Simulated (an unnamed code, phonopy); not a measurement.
# CsPt (hypothetical): optical frequency at Gamma without the LO-TO term, mode 4 against V/V0, fitted and tested on a withheld row

System: CsPt (hypothetical), 1 Cs and 1 Pt in the cell, space group P-6m2. Cell as run: a = 3.436, b = 3.436, c = 5.580 Å, angles 90.0, 90.0, 120.0°, 2 atoms. From the study “Grüneisen parameters and expansion of CsPt (hypothetical, P-6m2)”.

Method: DFT PBE, scalar-relativistic, plane waves, PAW (unnamed code). Settings shared by all rows: cutoff 420 eV. Imaginary modes appear at V/V0 = 0.97, 0.985, 1, 1.015, 1.03 and 1.05, so too few stable volumes remain for a free-energy fit. The q-mesh is coarse, so only a few wavevectors were solved. In a metal soft modes also hang on the k-mesh and the smearing, which were not converged here.

Results; the value marked ? is withheld:

| V/V0 | optical frequency at Gamma without the LO-TO term, mode 4 (cm⁻¹) |
| --- | --- |
| 0.97 | 29.31 |
| 0.985 | ? |
| 1 | 29.52 |
| 1.015 | 29.64 |
| 1.03 | 29.75 |
| 1.05 | 29.91 |

Q: Fit the rows given and predict the optical frequency at Gamma without the LO-TO term, mode 4 at V/V0 = 0.985.

**Law.** A mode with a constant Grüneisen parameter γ obeys ln ω = const − γ ln V, a straight line in u = ln(V/1.015). In symbols, ln ω = c0 + c1 u, with optical frequency at Gamma without the LO-TO term, mode 4 in cm⁻¹.

**Fit.** Least squares on 5 rows: the means are -0.002333 for u and 3.38862 for ln ω; the sums about the means are Sxx = 0.00361546 and Sxy = 9.2464e-4. So c1 = Sxy/Sxx = 0.25575 and c0 = 3.38862 − c1 × (-0.002333) = 3.38922.

| V/V0 | u | ln ω | computed | fit | computed − fit |
| --- | --- | --- | --- | --- | --- |
| 0.97 | -0.045348 | 3.3779 | 29.31 | 29.301 | 0.009 |
| 1 | -0.014889 | 3.3851 | 29.52 | 29.530 | -0.010 |
| 1.015 | 0 | 3.3891 | 29.64 | 29.643 | -0.003 |
| 1.03 | 0.01467 | 3.3928 | 29.75 | 29.754 | -0.004 |
| 1.05 | 0.033902 | 3.3982 | 29.91 | 29.901 | 0.009 |

The slope gives γ = −c1 = -0.256: the frequency rises as the cell expands.

**Prediction.** At V/V0 = 0.985, u = -0.030002, the fit gives ln ω = 3.3815, so the law predicts 29.416 cm⁻¹. The computed value is 29.41 cm⁻¹, within one unit of its last digit of the prediction. The row lies between fitted rows, so this is an interpolation.

Measured cost of this study's runs, whether or not they are used above (unnamed code, PBE, CsPt, 2 atoms, cutoff 420 eV), all on 4 threads of Arm Neoverse V2, shared host:

| run | k-mesh | q-mesh | runs | wall time |
| --- | --- | --- | --- | --- |
| SCF | 6×6×4 | – | 1 | 0.7 s |
| cell relaxation | 12×12×8 | – | 1 | 24 s |
| cell relaxation | 15×15×8 | – | 7 | 6.5 to 14 s each |
| DFPT phonons | 15×15×8 | 3×3×2 | 6 | 3.3 to 4.3 min each |

[Hosts, paths, dates, database ids (printed as entryN), source tags and the programs' standing remarks are cut or masked in the printed files.]

[A step with changed settings may run another functional than the one named; its input shows which.]
